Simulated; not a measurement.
Rows from a G0W0 calculation on MoSSe/MoSSe/MoSSe (multilayer of trigonal-prismatic sheets) (G0W0 on PBE, plane waves, PAW; PAW set soft_1; 9×9×1 mesh, 648 empty bands, screening to 70 eV, PAW set soft_1 files), in eV. Spin-orbit coupling is left out.

| row | Σx | Σc | Vxc | Z |
| --- | --- | --- | --- | --- |
| A | -19.37 | 1.47 | -17.95 | 0.72 |
| B | -13.88 | -3.99 | -18.50 | 0.73 |
| C | -19.24 | 0.80 | -18.56 | 0.73 |
| D | -14.40 | -3.99 | -19.02 | 0.73 |
| E | -13.73 | -3.59 | -17.88 | 0.74 |
| F | -18.81 | 1.07 | -17.79 | 0.73 |

Which rows are filled states and which are empty ones, and how can one tell?

Filled: A, C and F. Empty: B, D and E. The sign of Σc tells: for a filled state bare exchange, which holds its interaction with itself, lies below Vxc (Σx − Vxc is -0.7 eV or lower here) and screening gives part back as a positive Σc. For an empty state Σx lies above Vxc (+4.2 eV or more) and the Coulomb hole leaves Σc negative.

Run time: 4.9 min on 1 × NVIDIA H100 80GB HBM3 (shared by up to 6 runs) with 2 threads of AMD EPYC 7R13 (Zen 3), shared host (G0W0, PBE, MoSeS, 9 atoms, k-mesh 9×9×1, cutoff 420 eV, 648 empty bands, screening cutoff 70 eV, contour deformation).

[Runs of the session that timed out or met a known fault of the program may be left out.]

[Cells called generated may have been cut or substituted from an entry of the Crystallography Open Database or the Materials Project.]

[Hosts, paths, dates, database ids (printed as entryN), source tags and the programs' standing remarks are cut or masked in the printed files.]
